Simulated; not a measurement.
# HfSi (model cell, started as wurtzite): phonon inputs changed

Aim: a phonon run on HfSi (model cell, started as wurtzite) at the usual settings, then tests of other inputs against it.

Main program and level: unnamed code; DFT PBEsol, scalar-relativistic, plane waves, PAW.

This is a report of a sequence of runs, with most program output left out.

The structure was built from a prototype and need not be the compound's stable phase.

### Step 1. The structure

The structure is hexagonal, space group P6_3/mmc (No. 194). Conventional cell: a = 4.545 Å, b = 4.545 Å, c = 5.194 Å, α = 90.00°, β = 90.00°, γ = 120.00°. Nearest to Hf lie 5 Si at 2.60 to 2.62 Å. Nearest to Si lie 5 Hf at 2.60 to 2.62 Å. Farther neighbours are not listed.

### Step 2. Linear response at the zone centre

The cell comes from relaxations at this level that are not shown. The zone centre comes first: it holds the modes that light can see, as far as symmetry allows. No field response is asked, since the mesh shows no gap.

The input, input.yaml:

```yaml
crystal:
  lattice:
    - [4.5453468299, 0.0, 0.0]
    - [-2.2726734149, 3.9363858237, 0.0]
    - [0.0, 0.0, 5.1942624612]
  atoms:
    - { symbol: Hf, position: [0.3333333333, 0.6666666667, -0.0625] }
    - { symbol: Hf, position: [0.6666666667, 0.3333333333, 0.4375] }
    - { symbol: Si, position: [0.3333333333, 0.6666666667, 0.4375] }
    - { symbol: Si, position: [0.6666666667, 0.3333333333, 0.9375] }
kpoints:
  mp_grid: { grid: [10, 10, 8] }
hamiltonian:
  xc: pbesol
scf:
  occupations: { method: methfessel_paxton, width: 0.15 }
output:
  eigenvalues: true
phonons:
  method: dfpt
```

Started as:

```sh
$ dft run input.yaml --threads 4 --pin off --max-ram 7168MiB --backend cpu --events-out ev --progress --plain --runs-dir out
```

Wall time 76 s (4 threads of Arm Neoverse V1, shared host); peak memory 1.8 GiB; 4.8 min of CPU time.

This step gave:

* volume per atom: 23.23 Å³
* gap on the k-mesh: 0 eV
* sum-rule residual before enforcement: 1.84e-5 eV/Å²
* point group: 6/mmm
* highest optical mode at the zone centre (no LO-TO term): 390.8 cm⁻¹
* lowest optical zone-centre mode: 80.26 cm⁻¹

Patterns of degenerate modes are one choice out of their space. Modes at Γ, with each element's share of the kinetic energy:

```
mode  frequency (cm⁻¹)  symmetry  Hf %  Si %
   1               0.0  acoustic    86    14
   2               0.0  acoustic    86    14
   3               0.0  acoustic    86    14
   4              80.3       B1g    90    10
   5              94.2       E2g    92     8
   6              94.2       E2g    92     8
   7             318.3       E2g     8    92
   8             318.3       E2g     8    92
   9             322.1       E1u    14    86
  10             322.1       E1u    14    86
  11             349.8       A2u    14    86
  12             390.8       B1g    10    90
```

Displacements in mode 4 (80.3 cm⁻¹), the largest set to 1:
```
Hf1  0.00  0.00 -1.00
Hf2  0.00  0.00  1.00
Si3  0.00  0.00 -0.86
Si4  0.00  0.00  0.86
```

Displacements in mode 9 (322.1 cm⁻¹), the largest set to 1:
```
Hf1  0.00 -0.16  0.00
Hf2  0.00 -0.16  0.00
Si3  0.00  1.00  0.00
Si4  0.00  1.00  0.00
```

Before it was imposed, the acoustic sum rule was missed by 1.8e-5 eV/Å². Small misses are needed for a sound result but don't prove that mesh and cutoff are converged. The lowest optical mode is real, 80.3 cm⁻¹.

### Step 3. The dispersion

Stability and thermal properties need the whole zone. Linear response on a 2×2×2 q mesh gives force constants as far as a supercell of that size would.

Changes to input.yaml since step 2:

```diff
@@ -20 +20,9 @@
   method: dfpt
+  qmesh: [2, 2, 2]
+  temperatures: { t_max: 1000, t_step: 50 }
+  qpath:
+    path:
+      - [[0.0, 0.0, 0.0], [0.5, 0.0, 0.0], [0.33333333, 0.33333333, 0.0], [0.0, 0.0, 0.0], [0.0, 0.0, 0.5], [0.5, 0.0, 0.5], [0.33333333, 0.33333333, 0.5], [0.0, 0.0, 0.5]]
+      - [[0.5, 0.0, 0.5], [0.5, 0.0, 0.0]]
+      - [[0.33333333, 0.33333333, 0.5], [0.33333333, 0.33333333, 0.0]]
+    npoints: 10
```

Run time: 5.4 min. Hardware: 4 threads; peak memory 1.6 GiB; 21 min of CPU time.

This step gave:

```
sum-rule residual before enforcement                       : 1.89e-5 eV/Å²
lowest frequency on the path                               : 0 cm⁻¹
highest frequency on the path or at a solved wavevector    : 390.8 cm⁻¹
mean frequency                                             : 213.5 cm⁻¹
Debye temperature (second moment)                          : 461 K
logarithmic mean frequency                                 : 164.6 cm⁻¹
lowest mode on the q mesh (acoustic modes at Γ apart)      : 11.78 cm⁻¹
zero-point energy per atom                                 : 39.71 meV
heat capacity at 300 K                                     : 22.33 J/(mol atoms K)
vibrational entropy at 300 K                               : 32.22 J/(mol atoms K)
edges of the widest gap between branches, on path and mesh : 157.6, 306 cm⁻¹
```

Frequencies (cm⁻¹) solved at each irreducible wavevector; negative means imaginary. Frequencies by wavevector, by row:

```
q in reciprocal lattice units  star  mode 1  mode 2  mode 3  mode 4  mode 10  mode 11  mode 12
                        0 0 0     1       0       0       0    80.3    322.1    349.8    390.8
                     0 0 -0.5     1    57.9    57.9    57.9    57.9    317.4    361.7    361.7
                     0 -0.5 0     3    11.8    52.8    70.9    90.7    325.5    377.1    377.9
                  0 -0.5 -0.5     3    59.8    59.8   116.4   116.4    323.6    364.4    364.4
```

Symmetry leaves 4 wavevectors to solve. The lowest mode among them, the acoustic zeros apart, lies at q = (0, -0.5, 0) and is real, 11.8 cm⁻¹.

### Step 4. Test: a typed displacement of 0.3 Å

The change under test: a typed displacement of 0.3 Å. A short step drowns in force noise and a long one picks up anharmonic terms. Against the base run the input also has finite displacements, to which this key belongs, in place of linear response, in the unit cell and a cap on SCF iterations.

input.yaml, the sections that differ from step 3:

```yaml
scf:
  occupations: { method: methfessel_paxton, width: 0.15 }
  max_iter: 60
phonons:
  method: fd
  supercell: [1, 1, 1]
  amplitude: 0.3
# crystal, kpoints, hamiltonian, output: as in step 3
```

Run time: 60 s. Hardware: 4 threads; peak memory 0.9 GiB.

The run was cut off at the time limit after its SCF cycle had converged; no result of it is taken.

The program's message: “Warning: RAYON”

The fault put into the input: a displacement far too long.

### Step 5. Test: a typed displacement of 0.03 Å

The change under test: a typed displacement of 0.03 Å. A short step drowns in force noise and a long one picks up anharmonic terms. Against the base run the input also has finite displacements, to which this key belongs, in place of linear response, in the unit cell.

Changes to input.yaml since step 4:

```diff
@@ -16,3 +16,2 @@
   occupations: { method: methfessel_paxton, width: 0.15 }
-  max_iter: 60
 output:
@@ -22,2 +21,2 @@
   supercell: [1, 1, 1]
-  amplitude: 0.3
+  amplitude: 0.03
```

The job ended after 60 s (4 threads; peak memory 0.91 GiB).

The run was cut off at its time limit.

The program's message: “Warning: RAYON”

### Step 6. What came out

```json
{
 "highest optical mode at the zone centre (no LO-TO term), base": "391 cm⁻¹",
 "lowest optical zone-centre mode, base": "80.3 cm⁻¹"
}
```

**Reading.** With a typed displacement of 0.3 Å the run was stopped at its time limit after 60 s, which says nothing on the setting. With a typed displacement of 0.03 Å the run was stopped at its time limit after 60 s, which says nothing on the setting. The relaxed cell left the space group of the starting entry, even within 0.1 Å, so it may not be the phase that the entry, or a measurement on it, describes. With no gap, or one that is small against the smearing, the frequencies hang on the k mesh and the smearing, most of all near Kohn anomalies. Spin-orbit coupling is left out, which can matter for the heavy elements here. The starting cell was built on a prototype and not taken from a measurement, so the phase need not exist. These are harmonic frequencies at zero temperature: anharmonic shifts, linewidths and thermal expansion are left out.

[Logs are printed without paths, hosts, clocks, repeated set-up lines and the standing remarks that a program may print on its own settings, such as how far it seeks lower states.]

[Hosts, paths, dates, database ids (printed as entryN), source tags and the programs' standing remarks are cut or masked in the printed files.]
